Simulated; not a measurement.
# Honeycomb PAs bilayer (like faces together) in a perpendicular field, part 2 of 4

Wanted: the out-of-plane response of the honeycomb PAs bilayer (like faces together). A positive field points along +c.

Plane-wave DFT, PBE-D3(BJ), built-in PAW (the session's first sound run).

So far. Step 2 (Relaxing the slab): The lattice constant a goes from 3.440 to 3.447 Å.

### Step 3. Single point, field 0, start network

A sawtooth potential applies the field, turning back in the middle of the vacuum. With the dipole correction the typed value is the field outside the slab. The induced dipole is small, so the SCF threshold is tight.

The cell differs from the one that the last finished run ended in (c 42.640 → 23.212 Å).

The input, input.yaml:

```yaml
crystal:
  lattice:
    - [3.4469188293, 0.0, 0.0]
    - [-1.7234594146, 2.9851192709, 0.0]
    - [0.0, 0.0, 23.2120930527]
  atoms:
    - { symbol: As, position: [0.6666666667, 0.3333333333, 0.3877289299] }
    - { symbol: P, position: [0.3333333333, 0.6666666667, 0.4445919681] }
    - { symbol: As, position: [0.0, 0.0, 0.6122710701] }
    - { symbol: P, position: [0.6666666667, 0.3333333333, 0.5557559652] }
kpoints:
  mp_grid: { grid: [18, 18, 1] }
  band_path:
    path: [[0, 0, 0], [0.5, 0, 0], [0.33333333, 0.33333333, 0], [0, 0, 0]]
    npoints: 16
hamiltonian:
  xc: pbe
  dispersion: d3bj
scf:
  occupations: { method: fermi_dirac, width: 0.05 }
  convergence: { dr2_threshold: 1.0e-10 }
efield:
  axis: 3
  dipole_correction: true
  ramp_position: 0.97
  ramp_width: 0.06
  amplitude: 0
output:
  dos: { projected: true, e_range: [-6, 5] }
  bader: true
  write_potential: true
  write_density: true
  volumetric_format: npy
  elf: true
```

The run is started by

```sh
$ dft run input.yaml --threads 4 --pin off --max-ram 6144MiB --backend cpu --events-out ev --progress --plain --runs-dir out
```

Numbers of over 12 decimals in the logs are rounded to 6 here.

Output:

```text
[...]
Crystal: 4 atoms, lattice volume = 238.840 Å³
Basis set: ecut = 420 eV, 4613 PW (Γ)
Bands: 24, of which v1, the nominal top of the filled ones, is band 20 counted from 1 (19 counted from 0)
Symmetry: 6 space group operations
[...]
k-points: 37 of 324 (time reversal used)
[...]
SCF iter   1: F=—  HF=-11224.497403 eV  |F-HF|=—  |Δ(HF+E_count)|=         —  Δρ=1.89e-3  dr2=4.26e-2  ethr=1.77e-3  p=0.006 e·Å  D=4.90e-3 V/Å  ΔV_dip=-0.11 eV  dr2_dipole=1.04e-2  V_vac-E_F(+/−)=4.19/4.31 eV  ⟨swp⟩=8.8  Hψ=4972  notcnv=0
efield: sawtooth ramp at fractional position 0.9700 (set: `efield.ramp_position`, or a place that a band, a saddle search or an elastic batch's reference lends), width 0.0600; the density the first Hamiltonian is built on has a dipole p = 0.006 e·Å; the dipole correction subtracts the counter field D = 4.90e-3 V/Å, which shifts the + side's vacuum level by -0.11 eV against the − side's; the planar-averaged density in the ramp window peaks in size at 3.1e-6 e/Å³
[...]
SCF iter   2: F=—  HF=-11224.562916 eV  |F-HF|=—  |Δ(HF+E_count)|=   6.55e-2  Δρ=4.57e-3  dr2=5.73e-1  ethr=1.06e-4  p=-0.053 e·Å  D=-3.99e-2 V/Å  ΔV_dip=0.93 eV  dr2_dipole=1.26e-1  V_vac-E_F(+/−)=4.46/3.53 eV  ⟨swp⟩=4.8  Hψ=2521  notcnv=0
[...]
SCF iter  10: F=-11224.494136 eV  HF=-11224.494136 eV  |F-HF|=2.18e-11  |Δ(HF+E_count)|=  1.60e-10  Δρ=1.20e-7  dr2=3.93e-11  ethr=1.00e-12  p=-0.010 e·Å  D=-7.78e-3 V/Å  ΔV_dip=0.18 eV  dr2_dipole=2.51e-12  V_vac-E_F(+/−)=4.27/4.09 eV  ⟨swp⟩=2.7  Hψ=3547  notcnv=0
SCF 1 converged in 10 iterations: F = -11224.494136 eV  dr2 = 3.93e-11
[...]
NSCF: frozen V_eff on 49 k-points
efield: sawtooth ramp at fractional position 0.9700 (kept from the solve that this one continues, or follows in the run), width 0.0600; the density the first Hamiltonian is built on has a dipole p = -0.010 e·Å; the dipole correction subtracts the counter field D = -7.78e-3 V/Å, which shifts the + side's vacuum level by +0.18 eV against the − side's; the planar-averaged density in the ramp window peaks in size at 1.2e-7 e/Å³
WARN: The output density's exchange-correlation potential varies sharply where the density is thin. Do not read a vacuum level from v_tot or v_xc, or from such a field of the output density. On a cell that repeats whose density bears no net charge and no dipole along the vacuum's axis use v_es (v_loc + v_h of the components); under efield.dipole_correction with no amplitude use v_es + v_field, which holds any externa [...]
SCF converged after 10 iterations
Free energy (F): -11224.494136 eV
[...]
Internal energy: -11224.492333 eV  (E = F + TS)
E sigma→0 (E₀):  -11224.493234 eV
Entropy (-TS):   -0.001804 eV (-0.451 meV/atom)
Fermi energy:    0.448450 eV
Dipole field:    D = -0.007777 V/Å  (p = -0.010265 e·Å, saw-weighted, corrected)
Work function:   Φ+ = 4.2734 eV   Φ− = 4.0929 eV
Levels:          The Fermi level and band energies are counted from a zero that moves with the ramp; work functions are not
[...]
--- Band table (eV; the first three rows and the last of 37) ---
  k-point 0: bands = [... 16 lower, -1.0900, -0.8774, -0.8774, 0.1522, 1.7793, 2.2729, 2.6287, 2.6287]
  k-point 1: bands = [... 16 lower, -1.3138, -1.2025, -0.9733, 0.2509, 2.1089, 2.2963, 2.7397, 2.7795]
  k-point 2: bands = [... 16 lower, -1.9002, -1.4836, -1.2253, 0.2718, 1.9898, 2.2022, 3.0050, 3.2965]
  k-point 36: bands = [... 16 lower, -3.6294, -3.0625, -2.8117, -2.1549, 0.9221, 1.3978, 3.4872, 4.2183]
--- Bader charges: 4 sites ---
  site symbol  charge [e]  shift [e]
     0     As      0.1571     0.0058
     1      P     -0.1499     0.0058
     2     As      0.1496     0.0059
     3      P     -0.1568     0.0059
  estimated error of the sums over rays = 5.0e-4 e
```

The job ended after 15 s (4 threads of Intel Xeon Platinum 8375C at 2.90GHz (Ice Lake), shared host; peak memory 0.65 GiB; 58 s of CPU time).

Numbers from this step:

* energy at zero smearing: -11224.4932 eV
* dipole along the normal: -0.01027 e·Å
* gap along the path: 0.2807 eV
* smallest direct gap along the path: 1.532 eV
* step between the vacuum levels: 0.1805 eV
* ionisation energy, upper face: 4.430 eV
* electron affinity, upper face: 4.149 eV
* ionisation energy, lower face: 4.249 eV
* gap, the smaller of path and mesh: 0.2807 eV

Running mean over a fixed 2.8 Å (it still follows the layers) of the planar mean; the ramp of the sawtooth is left out. The electron's electrostatic potential energy less the Fermi level by z:

```
z (Å)  electron's electrostatic potential energy less the Fermi level (eV)
  3.0                                                                 4.09
  3.5                                                                 4.09
  4.0                                                                 4.09
  4.5                                                                 4.09
  5.0                                                                 4.09
  5.5                                                                 4.07
  6.0                                                                 4.02
  6.5                                                                 3.81
  7.0                                                                 3.01
  7.5                                                                 1.64
  8.0                                                                0.159
  8.5                                                                -1.98
  9.0                                                                -4.61
  9.5                                                                -6.41
 10.0                                                                -6.02
 10.5                                                                -4.96
 11.0                                                                -4.03
 11.5                                                                -3.82
 12.0                                                                -3.82
 12.5                                                                -4.41
 13.0                                                                -5.42
 13.5                                                                -6.33
 14.0                                                                -5.47
 14.5                                                                -2.94
 15.0                                                               -0.510
 15.5                                                                 1.23
 16.0                                                                 2.61
 16.5                                                                 3.76
 17.0                                                                 4.14
 17.5                                                                 4.24
 18.0                                                                 4.26
 18.5                                                                 4.27
 19.0                                                                 4.27
 19.5                                                                 4.27
 20.0                                                                 4.27
```

The density of states has structure finer than the step of the table below, so its rows give means over 0.25 eV, whole bins alone (the curve runs from -6 to 1.88 eV). Peaks (eV: height): -5.530: 5.14, -4.680: 7.42, -3.770: 6.64, -2.940: 6.49, -2.390: 5.62, -2.090: 6.92, 1.550: 4.70.

Table of density of states by energy, zero at the Fermi level of the run, which the smearing sets inside the gap; means over each step:

```
energy (eV)  density of states (states/eV a cell)
      -5.75                                  2.31
      -5.50                                  3.26
      -5.25                                  1.56
      -5.00                                  1.25
      -4.75                                  3.22
      -4.50                                  3.06
      -4.25                                  1.64
      -4.00                                  1.88
      -3.75                                  3.45
      -3.50                                  2.81
      -3.25                                  1.92
      -3.00                                  3.20
      -2.75                                  2.28
      -2.50                                  2.82
      -2.25                                  3.96
      -2.00                                  3.55
      -1.75                                  1.54
      -1.50                                 0.961
      -1.25                                 0.527
      -1.00                                 0.448
      -0.75                                 0.435
      -0.50                                 0.464
      -0.25                                 0.911
       0.00                               0.00345
       0.25                                 0.611
       0.50                                  1.28
       0.75                                  1.60
       1.00                                  2.56
       1.25                                  3.11
       1.50                                  4.04
       1.75                                  2.67
```

Projected DOS per atom over height of the atomic layer and energy from the Fermi level. Layers: As P P As from below.

Values in states/eV, 22 rows by 4 columns, each cell a mean:
```
0.57 0.70 0.72 0.60
0.75 0.71 0.95 0.84
0.72 0.68 0.45 0.46
0.50 0.46 0.19 0.24
0.21 0.17 0.10 0.14
0.09 0.10 0.11 0.09
0.10 0.13 0.15 0.12
0.08 0.11 0.14 0.10
0.08 0.11 0.16 0.12
0.14 0.18 0.35 0.29
0.45 0.45 0.63 0.63
1.10 1.04 1.04 1.16
0.60 0.60 0.59 0.47
0.89 0.93 0.58 0.50
0.41 0.47 0.56 0.55
0.71 0.80 0.84 1.00
0.49 0.47 0.41 0.46
0.54 0.51 0.47 0.41
0.75 0.71 0.83 0.86
0.27 0.32 0.36 0.28
0.70 0.91 0.77 0.51
0.41 0.51 0.45 0.32
```
Columns: height of the atomic layer (Å) from 9 to 14.2 (not evenly spaced); rows upwards: energy from the Fermi level (eV) from -5.96 to 1.87.

The electronic bands at the labelled points (eV, zero at the Fermi level of the run, which the smearing sets inside the gap):

```
  point  band 17  band 18  band 19  band 20  band 21  band 22  band 23  band 24
      Γ    -1.54    -1.33    -1.33    -0.30     1.33     1.82     2.18     2.18
halfway    -2.81    -2.51    -2.12    -1.04     0.55     1.21     3.02     3.13
      M    -3.59    -3.28    -3.07    -2.45     0.47     0.64     2.04     2.54
halfway    -4.45    -3.82    -2.90    -2.45     1.03     1.52     2.33     2.80
      K    -4.08    -3.51    -3.26    -2.60     0.47     0.95     3.04     3.77
halfway    -3.94    -3.74    -1.98    -1.08     1.59     1.90     2.65     2.74
      Γ    -1.54    -1.33    -1.33    -0.30     1.33     1.82     2.18     2.18
```

Electrostatic potential energy in the ca plane at fractional y = 0.333, with atoms of As and P within 0.2 Å of it. With pseudopotentials it is smooth inside the atoms' cores, unlike the true potential.

Ten even steps from '0' (-29 eV) to '9' (5 eV), each cell a mean:
```
99999999999999999974346889998754678899999999
99999999999999999845753789997300058999999999
99999999999999999749994689996100037999999999
99999999999999999747983689997100048999999999
99999999999999999863435789998510368899999999
99999999999999999987667888999877777889999999
99999999999999999998888778999998876689999999
99999999999999999999987767899999875679999999
99999999999999999998888778999988877789999999
```
Columns run along c (16.0 Å, from fractional 0.07 to 0.76 of the cell; values clipped at the 3rd and 97th percentile), rows up along a (3.4 Å). Atoms in or near the plane, at fractional coordinates: As at (0.39, 0.67), P at (0.56, 0.67).

ELF in the ca plane at fractional y = 0.333, with atoms of As and P within 0.2 Å of it. It is the smooth field of the valence electrons, not physical close to the nuclei.

Values, 5 rows by 16 columns, each cell a mean:
```
0.00 0.00 0.00 0.00 0.05 0.46 0.79 0.56 0.51 0.19 0.69 0.67 0.53 0.22 0.05 0.01
0.00 0.00 0.00 0.00 0.11 0.68 0.82 0.30 0.36 0.15 0.83 0.14 0.41 0.05 0.01 0.00
0.00 0.00 0.00 0.00 0.05 0.48 0.79 0.54 0.50 0.19 0.71 0.65 0.52 0.20 0.05 0.01
0.00 0.00 0.00 0.00 0.01 0.07 0.27 0.41 0.63 0.50 0.20 0.46 0.55 0.61 0.26 0.02
0.00 0.00 0.00 0.00 0.01 0.06 0.23 0.39 0.63 0.52 0.18 0.43 0.54 0.63 0.28 0.02
```
Columns run along c (16.0 Å, from fractional 0.07 to 0.76 of the cell), rows up along a (3.4 Å). Atoms in or near the plane, at fractional coordinates: As at (0.39, 0.67), P at (0.56, 0.67).

Valence density in the ca plane at fractional y = 0.333, with atoms of As and P within 0.2 Å of it. It is the smooth field of the valence electrons, not physical close to the nuclei.

Values in e/Å³, 5 rows by 16 columns, each cell a mean:
```
 0  0  0  0  0  0  0  2  0  0  0  1  0  0  0  0
 0  0  0  0  0  0  1 16  1  0  1  0  0  0  0  0
 0  0  0  0  0  0  0  3  0  0  0  1  0  0  0  0
 0  0  0  0  0  0  0  0  0  0  0  0  0  0  0  0
 0  0  0  0  0  0  0  0  0  0  0  0  0  0  0  0
```
Columns run along c (16.0 Å, from fractional 0.07 to 0.76 of the cell), rows up along a (3.4 Å). Atoms in or near the plane, at fractional coordinates: As at (0.39, 0.67), P at (0.56, 0.67).

The gap is 0.28 eV, with the valence edge 4.43 eV and the conduction edge 4.15 eV under the upper vacuum level.

### Step 4. Single point, field 0.1 V/Å

input.yaml: that of step 3 with these lines changed.

```diff
@@ -24,8 +24,6 @@
   dipole_correction: true
-  ramp_position: 0.97
-  ramp_width: 0.06
-  amplitude: 0
+  ramp_position: 0.9522
+  ramp_width: 0.0956
+  amplitude: 0.1
 output:
-  dos: { projected: true, e_range: [-6, 5] }
-  bader: true
   write_potential: true
@@ -33,2 +31 @@
   volumetric_format: npy
-  elf: true
```

Output:

```text
[...]
Crystal: 4 atoms, lattice volume = 238.840 Å³
Basis set: ecut = 420 eV, 4613 PW (Γ)
Bands: 24, of which v1, the nominal top of the filled ones, is band 20 counted from 1 (19 counted from 0)
Symmetry: 6 space group operations
[...]
k-points: 37 of 324 (time reversal used)
[...]
--- Band table (eV; the first three rows and the last of 37) ---
  k-point 0: bands = [... 16 lower, -1.0994, -0.8694, -0.8694, 0.1505, 1.7787, 2.2744, 2.6212, 2.6212]
  k-point 1: bands = [... 16 lower, -1.3057, -1.2112, -0.9659, 0.2501, 2.1019, 2.3015, 2.7323, 2.7692]
  k-point 2: bands = [... 16 lower, -1.9000, -1.4914, -1.2189, 0.2721, 1.9767, 2.2123, 2.9983, 3.2833]
  k-point 36: bands = [... 16 lower, -3.6333, -3.0731, -2.7950, -2.1595, 0.9086, 1.4084, 3.4914, 4.2007]
[key lines of the parts left out:]
SCF converged after 11 iterations
Free energy (F): -11224.495297 eV
Fermi energy:    0.445905 eV
Dipole field:    D = 0.025375 V/Å  (p = 0.033492 e·Å, saw-weighted, corrected)
```

Run time: 6.4 s. Hardware: 4 threads; peak memory 0.62 GiB.

The dipole is 0.0335 e·Å, 0.0438 e·Å from its value without field, and the gap 0.276 eV.

### Step 5. Atoms held, field -0.1 V/Å

input.yaml: that of step 4 with these lines changed.

```diff
@@ -26,3 +26,3 @@
   ramp_width: 0.0956
-  amplitude: 0.1
+  amplitude: -0.1
 output:
```

Output:

```text
[...]
Crystal: 4 atoms, lattice volume = 238.840 Å³
Basis set: ecut = 420 eV, 4613 PW (Γ)
Bands: 24, of which v1, the nominal top of the filled ones, is band 20 counted from 1 (19 counted from 0)
Symmetry: 6 space group operations
[...]
k-points: 37 of 324 (time reversal used)
[...]
--- Band table (eV; the first three rows and the last of 37) ---
  k-point 0: bands = [... 16 lower, -1.0831, -0.8861, -0.8861, 0.1518, 1.7773, 2.2703, 2.6339, 2.6339]
  k-point 1: bands = [... 16 lower, -1.3225, -1.1962, -0.9813, 0.2499, 2.1120, 2.2906, 2.7447, 2.7879]
  k-point 2: bands = [... 16 lower, -1.9016, -1.4782, -1.2323, 0.2698, 1.9999, 2.1910, 3.0094, 3.2997]
  k-point 36: bands = [... 16 lower, -3.6273, -3.0535, -2.8300, -2.1515, 0.9340, 1.3855, 3.4810, 4.2343]
[key lines of the parts left out:]
SCF converged after 12 iterations
Free energy (F): -11224.497350 eV
Fermi energy:    0.449133 eV
Dipole field:    D = -0.040919 V/Å  (p = -0.054009 e·Å, saw-weighted, corrected)
```

Elapsed: 6.4 s, on 4 threads; peak memory 0.62 GiB.

The dipole is -0.0540 e·Å, -0.0437 e·Å from its value without field, and the gap 0.285 eV.

### Step 6. Atoms held, field 0.2 V/Å

input.yaml: that of step 5 with these lines changed.

```diff
@@ -26,3 +26,3 @@
   ramp_width: 0.0956
-  amplitude: -0.1
+  amplitude: 0.2
 output:
```

Output:

```text
[...]
Crystal: 4 atoms, lattice volume = 238.840 Å³
Basis set: ecut = 420 eV, 4613 PW (Γ)
Bands: 24, of which v1, the nominal top of the filled ones, is band 20 counted from 1 (19 counted from 0)
Symmetry: 6 space group operations
[...]
k-points: 37 of 324 (time reversal used)
[...]
--- Band table (eV; the first three rows and the last of 37) ---
  k-point 0: bands = [... 16 lower, -1.1111, -0.8624, -0.8624, 0.1468, 1.7755, 2.2750, 2.6113, 2.6113]
  k-point 1: bands = [... 16 lower, -1.2983, -1.2223, -0.9595, 0.2473, 2.0911, 2.3059, 2.7226, 2.7572]
  k-point 2: bands = [... 16 lower, -1.9009, -1.5016, -1.2134, 0.2707, 1.9608, 2.2210, 2.9893, 3.2569]
  k-point 36: bands = [... 16 lower, -3.6390, -3.0852, -2.7799, -2.1653, 0.8936, 1.4174, 3.4934, 4.1815]
[key lines of the parts left out:]
SCF converged after 12 iterations
Free energy (F): -11224.500836 eV
Fermi energy:    0.441481 eV
Dipole field:    D = 0.058560 V/Å  (p = 0.077294 e·Å, saw-weighted, corrected)
```

Wall time 6.6 s (4 threads); peak memory 0.62 GiB.

The dipole is 0.0773 e·Å, 0.0876 e·Å from its value without field, and the gap 0.269 eV.

### Step 7. Single point, field -0.2 V/Å

input.yaml: that of step 6 with these lines changed.

```diff
@@ -26,3 +26,3 @@
   ramp_width: 0.0956
-  amplitude: 0.2
+  amplitude: -0.2
 output:
```

Output:

```text
[...]
Crystal: 4 atoms, lattice volume = 238.840 Å³
Basis set: ecut = 420 eV, 4613 PW (Γ)
Bands: 24, of which v1, the nominal top of the filled ones, is band 20 counted from 1 (19 counted from 0)
Symmetry: 6 space group operations
[...]
k-points: 37 of 324 (time reversal used)
[...]
--- Band table (eV; the first three rows and the last of 37) ---
  k-point 0: bands = [... 16 lower, -1.0788, -0.8953, -0.8953, 0.1495, 1.7726, 2.2668, 2.6365, 2.6365]
  k-point 1: bands = [... 16 lower, -1.3315, -1.1926, -0.9898, 0.2470, 2.1108, 2.2846, 2.7471, 2.7944]
  k-point 2: bands = [... 16 lower, -1.9040, -1.4755, -1.2399, 0.2661, 2.0068, 2.1789, 3.0114, 3.2897]
  k-point 36: bands = [... 16 lower, -3.6271, -3.0461, -2.8499, -2.1494, 0.9443, 1.3715, 3.4726, 4.2487]
[key lines of the parts left out:]
SCF converged after 12 iterations
Free energy (F): -11224.504939 eV
Fermi energy:    0.447928 eV
Dipole field:    D = -0.074088 V/Å  (p = -0.097789 e·Å, saw-weighted, corrected)
```

Elapsed: 6.6 s, on 4 threads; peak memory 0.62 GiB; 25 s of CPU time.

The dipole is -0.0978 e·Å, -0.0875 e·Å from its value without field, and the gap 0.290 eV.

(Continued in part 3 of 4.)

[Logs are printed without paths, hosts, clocks, repeated set-up lines and the standing remarks that a program may print on its own settings, such as how far it seeks lower states.]

[Hosts, paths, dates, database ids (printed as entryN), source tags and the programs' standing remarks are cut or masked in the printed files.]

[Maps of the electrostatic potential energy from the program leave out the sawtooth potential of an applied field or a dipole correction, so their vacuum need not be flat; planar profiles and work functions include it.]

[The density of states shown here was stored with 400 of the rows of the run's finer table, so its peaks can read low, often by over a quarter, or be missed, and its means over a window can be off by a tenth or more.]
